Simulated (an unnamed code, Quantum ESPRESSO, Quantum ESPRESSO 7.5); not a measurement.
# Ballistic transmission: Bi chain with a Cl atom bridging one bond

How well does the junction conduct in the ballistic limit? It is: Bi chain with a Cl atom bridging one bond.

Main program and level: Quantum ESPRESSO 7.5; plane-wave DFT, PBE, GBRV ultrasoft pseudopotentials (cross-check by the unnamed code with PAW datasets).

**1. Starting point**

The cell holds 9 atoms: 8 Bi and 1 Cl. Cell: a = 7.500 Å, b = 7.500 Å, c = 23.400 Å, α = 90.0°, β = 90.0°, γ = 90.0°. Regions: left lead, 4 atoms (4 Bi); channel, 1 atom (1 Cl); right lead, 4 atoms (4 Bi). Vacuum lies along a and b. The structure is stacked along c, and the current runs across the ab planes.

This run has no spin polarisation although its electron count is odd. A spin-polarised state was not tried and may lie lower.

**2. Ground state**

One periodic cell holds a stretch of lead, the junction and more lead; the atoms stay as built.

Contents of scf.in:

```
&control
  prefix = 'scf'
  outdir = './out'
  pseudo_dir = './pseudo'
  calculation = 'scf'
  tprnfor = .true.
/
&system
  ibrav = 0
  nat = 9
  ntyp = 2
  ecutwfc = 34
  ecutrho = 170
  occupations = 'smearing'
  smearing = 'mv'
  degauss = 0.01
/
&electrons
  conv_thr = 1e-07
  mixing_beta = 0.25
  electron_maxstep = 120
  mixing_mode = 'local-TF'
/
ATOMIC_SPECIES
  Bi  208.9804  bi_pbe_v1.uspp.F.UPF
  Cl  35.4500  cl_pbe_v1.4.uspp.F.UPF
CELL_PARAMETERS angstrom
  7.50000000000000 0.00000000000000 0.00000000000000
  0.00000000000000 7.50000000000000 0.00000000000000
  0.00000000000000 0.00000000000000 23.40000000000000
ATOMIC_POSITIONS crystal
  Bi  0.500000000000 0.500000000000 0.000000000000
  Bi  0.500000000000 0.500000000000 0.123931623932
  Bi  0.500000000000 0.500000000000 0.247863247863
  Bi  0.500000000000 0.500000000000 0.371794871795
  Cl  0.729699040000 0.500000000000 0.438034188034
  Bi  0.500000000000 0.500000000000 0.504273504274
  Bi  0.500000000000 0.500000000000 0.628205128205
  Bi  0.500000000000 0.500000000000 0.752136752137
  Bi  0.500000000000 0.500000000000 0.876068376068
K_POINTS automatic
  1 1 3 0 0 0
```

On the command line:

```
$ OMP_NUM_THREADS=1 mpirun -n 2 pw.x -nk 1 -in scf.in > scf.out
```

The log of the run:

```text
Program PWSCF v.7.5 starts
[citation notice left out]

     Parallel version (MPI & OpenMP), running on       2 processor cores
     Number of MPI processes:                 2
     Threads/MPI process:                     1

     MPI processes distributed on     1 nodes
[...]
Current dimensions of program PWSCF are:
     Max number of different atomic species (ntypx) = 10
     Max number of k-points (npk) =  40000
     Max angular momentum in pseudopotentials (lmaxx) =  4
     Message from routine setup:
     using ibrav=0 with symmetry is DISCOURAGED, use correct ibrav instead

     R & G space division:  proc/nbgrp/npool/nimage =       2
     Subspace diagonalization in iterative solution of the eigenvalue problem:
     a serial algorithm will be used

     Parallelization info
     --------------------
     sticks:   dense  smooth     PW     G-vecs:    dense   smooth      PW
     Min        1354    1088    276               166170   118936   15246
     Max        1355    1089    277               166185   118941   15253
     Sum        2709    2177    553               332355   237877   30499

     Using Slab Decomposition

     bravais-lattice index     =            0
     lattice parameter (alat)  =      14.1729  a.u.
     unit-cell volume          =    8882.4953 (a.u.)^3
     number of atoms/cell      =            9
     number of atomic types    =            2
     number of electrons       =       127.00
     number of Kohn-Sham states=           77
     kinetic-energy cutoff     =      34.0000  Ry
     charge density cutoff     =     170.0000  Ry
     scf convergence threshold =      1.0E-07
     mixing beta               =       0.2500
     number of iterations used =            8  local-TF  mixing
     Exchange-correlation=  SLA  PW   PBX  PBC
                           (   1   4   3   4   0   0   0)

     celldm(1)=  14.172946  celldm(2)=   0.000000  celldm(3)=   0.000000
     celldm(4)=   0.000000  celldm(5)=   0.000000  celldm(6)=   0.000000

     crystal axes: (cart. coord. in units of alat)
               a(1) = (   1.000000   0.000000   0.000000 )
               a(2) = (   0.000000   1.000000   0.000000 )
               a(3) = (   0.000000   0.000000   3.120000 )

     reciprocal axes: (cart. coord. in units 2 pi/alat)
               b(1) = (  1.000000  0.000000  0.000000 )
               b(2) = (  0.000000  1.000000  0.000000 )
               b(3) = (  0.000000  0.000000  0.320513 )

     PseudoPot. # 1 for Bi read from file:
     ./pseudo/bi_pbe_v1.uspp.F.UPF
     Pseudo is Ultrasoft + core correction, Zval = 15.0
     Generated by new atomic code, or converted to UPF format
     Using radial grid of  899 points,  6 beta functions with:
                l(1) =   0
                l(2) =   0
                l(3) =   1
                l(4) =   1
                l(5) =   2
                l(6) =   2
     Q(r) pseudized with  6 coefficients,  rinner =    1.000   1.000   1.000
                                                       1.000   1.000

     PseudoPot. # 2 for Cl read from file:
     ./pseudo/cl_pbe_v1.4.uspp.F.UPF
     Pseudo is Ultrasoft + core correction, Zval =  7.0
     Generated by new atomic code, or converted to UPF format
     Using radial grid of  909 points,  6 beta functions with:
                l(1) =   0
                l(2) =   0
                l(3) =   1
                l(4) =   1
                l(5) =   2
                l(6) =   2
     Q(r) pseudized with  8 coefficients,  rinner =    1.300   1.300   1.300
                                                       1.300   1.300

     atomic species   valence    mass     pseudopotential
     Bi               15.00   208.98040     Bi( 1.00)
     Cl                7.00    35.45000     Cl( 1.00)

      2 Sym. Ops. (no inversion) found

   Cartesian axes

     site n.     atom                  positions (alat units)
         1        Bi     tau(   1) = (   0.5000000   0.5000000   0.0000000  )
         2        Bi     tau(   2) = (   0.5000000   0.5000000   0.3866667  )
         3        Bi     tau(   3) = (   0.5000000   0.5000000   0.7733333  )
         4        Bi     tau(   4) = (   0.5000000   0.5000000   1.1600000  )
         5        Cl     tau(   5) = (   0.7296990   0.5000000   1.3666667  )
         6        Bi     tau(   6) = (   0.5000000   0.5000000   1.5733333  )
         7        Bi     tau(   7) = (   0.5000000   0.5000000   1.9600000  )
         8        Bi     tau(   8) = (   0.5000000   0.5000000   2.3466667  )
         9        Bi     tau(   9) = (   0.5000000   0.5000000   2.7333333  )

     number of k points=     2  Marzari-Vanderbilt smearing, width (Ry)=  0.0100
                       cart. coord. in units 2pi/alat
        k(    1) = (   0.0000000   0.0000000   0.0000000), wk =   0.6666667
        k(    2) = (   0.0000000   0.0000000   0.1068376), wk =   1.3333333

     Dense  grid:   332355 G-vectors     FFT dimensions: (  60,  60, 192)

     Smooth grid:   237877 G-vectors     FFT dimensions: (  54,  54, 180)

     Estimated max dynamical RAM per process >     717.48 MB

     Estimated total dynamical RAM >       1.40 GB

     Check: negative core charge=   -0.000003

     Initial potential from superposition of free atoms

     starting charge     118.9997, renormalised to     127.0000

     negative rho (up, down):  3.648E-01 0.000E+00
     Starting wfcs are   76 randomized atomic wfcs +    1 random wfcs

     total cpu time spent up to now is        2.9 secs

     per-process dynamical memory:   187.0 Mb

     Self-consistent Calculation

     iteration #  1     ecut=    34.00 Ry     beta= 0.25
     Davidson diagonalization with overlap
     ethr =  1.00E-02,  avg # of iterations =  7.5

     negative rho (up, down):  4.071E-01 0.000E+00

     total cpu time spent up to now is       11.8 secs

     total energy              =   -1517.06488149 Ry
     estimated scf accuracy    <      21.09113232 Ry

     iteration #  2     ecut=    34.00 Ry     beta= 0.25
[...]
negative rho (up, down):  7.159E-01 0.000E+00

[...]
total energy              =   -1514.10064970 Ry
     estimated scf accuracy    <      13.66213950 Ry

     iteration #  3     ecut=    34.00 Ry     beta= 0.25
[...]
negative rho (up, down):  7.859E-01 0.000E+00

[...]
total energy              =   -1514.71527669 Ry
     estimated scf accuracy    <       0.86849478 Ry

     iteration #  4     ecut=    34.00 Ry     beta= 0.25
[...]
negative rho (up, down):  7.400E-01 0.000E+00

[...]
total energy              =   -1514.76386683 Ry
     estimated scf accuracy    <       0.31489801 Ry

     iteration #  5     ecut=    34.00 Ry     beta= 0.25
[...]
negative rho (up, down):  7.340E-01 0.000E+00

[...]
total energy              =   -1514.72280724 Ry
     estimated scf accuracy    <       0.11567908 Ry

     iteration #  6     ecut=    34.00 Ry     beta= 0.25
[...]
negative rho (up, down):  6.586E-01 0.000E+00

[...]
total energy              =   -1514.74174874 Ry
     estimated scf accuracy    <       0.02747568 Ry

     iteration #  7     ecut=    34.00 Ry     beta= 0.25
[...]
negative rho (up, down):  4.603E-01 0.000E+00

[...]
total energy              =   -1514.73013705 Ry
     estimated scf accuracy    <       0.02368901 Ry

     iteration #  8     ecut=    34.00 Ry     beta= 0.25
[...]
negative rho (up, down):  4.037E-01 0.000E+00

[...]
total energy              =   -1514.73007738 Ry
     estimated scf accuracy    <       0.00670026 Ry

     iteration #  9     ecut=    34.00 Ry     beta= 0.25
[...]
negative rho (up, down):  3.646E-01 0.000E+00

[...]
total energy              =   -1514.72890649 Ry
     estimated scf accuracy    <       0.00169309 Ry

     iteration # 10     ecut=    34.00 Ry     beta= 0.25
[...]
negative rho (up, down):  3.536E-01 0.000E+00

[...]
total energy              =   -1514.72886816 Ry
     estimated scf accuracy    <       0.00024195 Ry

     iteration # 11     ecut=    34.00 Ry     beta= 0.25
[...]
negative rho (up, down):  3.520E-01 0.000E+00

[...]
total energy              =   -1514.72885946 Ry
     estimated scf accuracy    <       0.00009724 Ry

     iteration # 12     ecut=    34.00 Ry     beta= 0.25
[...]
negative rho (up, down):  3.517E-01 0.000E+00

[...]
total energy              =   -1514.72887376 Ry
     estimated scf accuracy    <       0.00000913 Ry

     iteration # 13     ecut=    34.00 Ry     beta= 0.25
[...]
negative rho (up, down):  3.521E-01 0.000E+00

[...]
total energy              =   -1514.72887652 Ry
     estimated scf accuracy    <       0.00000646 Ry

     iteration # 14     ecut=    34.00 Ry     beta= 0.25
[...]
negative rho (up, down):  3.520E-01 0.000E+00

[...]
total energy              =   -1514.72887719 Ry
     estimated scf accuracy    <       0.00000078 Ry

     iteration # 15     ecut=    34.00 Ry     beta= 0.25
[...]
negative rho (up, down):  3.520E-01 0.000E+00

[...]
total energy              =   -1514.72887737 Ry
     estimated scf accuracy    <       0.00000029 Ry

     iteration # 16     ecut=    34.00 Ry     beta= 0.25
[...]
negative rho (up, down):  3.520E-01 0.000E+00

[...]
End of self-consistent calculation

          k = 0.0000 0.0000 0.0000 ( 29723 PWs)   bands (ev):

   -24.7657 -24.4929 -24.4466 -24.3198 -24.3069 -24.2588 -24.1659 -24.1281
   -24.1124 -24.1077 -24.0668 -23.9981 -23.8560 -23.8559 -23.8498 -23.8176
   -23.8108 -23.7509 -23.7405 -23.7352 -23.7341 -23.7331 -23.7327 -23.7188
   -23.7185 -23.7082 -23.7059 -23.6887 -23.6854 -23.6653 -23.6635 -23.6567
   -23.6495 -23.6309 -23.6302 -23.6057 -23.6036 -23.5899 -23.5293 -23.4424
   -19.2027 -12.8042 -12.7744 -12.5014 -12.1750 -11.7113 -11.0077 -10.4338
    -9.6857  -6.9398  -6.8090  -6.6968  -4.4534  -3.1651  -3.0685  -2.6179
    -2.5509  -2.4283  -2.2984  -2.1915  -1.8266  -1.6684  -1.3379  -1.2996
    -0.8200  -0.5445  -0.1906  -0.1322  -0.1205   0.2065   0.4085   1.0441
     1.2635   1.5865   1.8517   1.8541   2.6696

          k = 0.0000 0.0000 0.1068 ( 29722 PWs)   bands (ev):

   -24.7657 -24.4928 -24.4466 -24.3213 -24.3069 -24.2588 -24.1621 -24.1371
   -24.1124 -24.0895 -24.0668 -24.0186 -23.8558 -23.8558 -23.8350 -23.8179
   -23.8114 -23.7501 -23.7404 -23.7351 -23.7343 -23.7331 -23.7324 -23.7187
   -23.7185 -23.7086 -23.7059 -23.6898 -23.6894 -23.6652 -23.6634 -23.6568
   -23.6520 -23.6350 -23.6296 -23.6047 -23.6038 -23.5904 -23.5228 -23.4444
   -19.2027 -12.8361 -12.7186 -12.5355 -12.1767 -11.6673 -11.0892 -10.3471
    -9.7281  -6.9145  -6.8257  -6.6968  -4.3664  -3.6965  -2.6126  -2.5886
    -2.4529  -2.4015  -2.2136  -2.1354  -1.7934  -1.7772  -1.4869  -1.1879
    -1.0014  -0.7202  -0.6192  -0.0398   0.1061   0.3535   0.5717   0.9432
     1.5322   1.6160   1.7687   2.0242   2.4276

     the Fermi energy is    -1.2137 ev

!    total energy              =   -1514.72887752 Ry
     estimated scf accuracy    <       0.00000003 Ry
     smearing contrib. (-TS)   =      -0.00060168 Ry
     internal energy E=F+TS    =   -1514.72827584 Ry

     The total energy is F=E-TS. E is the sum of the following terms:
     one-electron contribution =   -1418.86888892 Ry
     hartree contribution      =     735.39276599 Ry
     xc contribution           =    -525.86441575 Ry
     ewald contribution        =    -305.38773717 Ry

     convergence has been achieved in  16 iterations

     negative rho (up, down):  3.520E-01 0.000E+00

     Forces acting on atoms (cartesian axes, Ry/au):

     atom    1 type  1   force =    -0.00096629    0.00000000   -0.00081172
     atom    2 type  1   force =     0.00371604    0.00000000    0.00071261
     atom    3 type  1   force =    -0.00403204    0.00000000   -0.00712028
     atom    4 type  1   force =    -0.13785430    0.00000000   -0.12967478
     atom    5 type  2   force =     0.27825179    0.00000000   -0.00002018
     atom    6 type  1   force =    -0.13784811    0.00000000    0.12969671
     atom    7 type  1   force =    -0.00403293    0.00000000    0.00713875
     atom    8 type  1   force =     0.00372719    0.00000000   -0.00070904
     atom    9 type  1   force =    -0.00096133    0.00000000    0.00078794

     Total force =     0.386307     Total SCF correction =     0.000628

[...]
=------------------------------------------------------------------------------=
   JOB DONE.
=------------------------------------------------------------------------------=
```

Elapsed: 2 min, on 2 MPI ranks of Arm Neoverse V2, shared host; peak memory 1.4 GiB.

Numbers from this step:

```
free energy  : -20608.9363 eV
Fermi energy : -1.214 eV
```

The program's own clock; routines nest. Time by routine:

```tsv
routine	wall time (s)	calls
PWSCF	119.7	1
electrons	115	1
c_bands	65.09	16
cegterg	63.82	32
h_psi	42.66	149
fftw	37.36	14226
vloc_psi	32.95	149
sum_band	23.82	16
newd	14.24	17
mix_rho	10.89	16
calbec	7.06	189
ffts	6.91	1878
add_vuspsi	4.69	149
s_psi	4.67	149
```

The run needed 16 iterations to bring the estimated error under 1e-07 Ry; the largest force on any atom, held or free, is 7.15 eV/Å.

(Part 1 of 4 ends here.)

[Logs are printed without paths, hosts, clocks, repeated set-up lines and the standing remarks that a program may print on its own settings, such as how far it seeks lower states.]

[Hosts, paths, dates, database ids (printed as entryN), source tags and the programs' standing remarks are cut or masked in the printed files.]

[Maps of the electrostatic potential energy from the unnamed code leave out the sawtooth potential of an applied field or a dipole correction, so their vacuum need not be flat; planar profiles and work functions include it.]
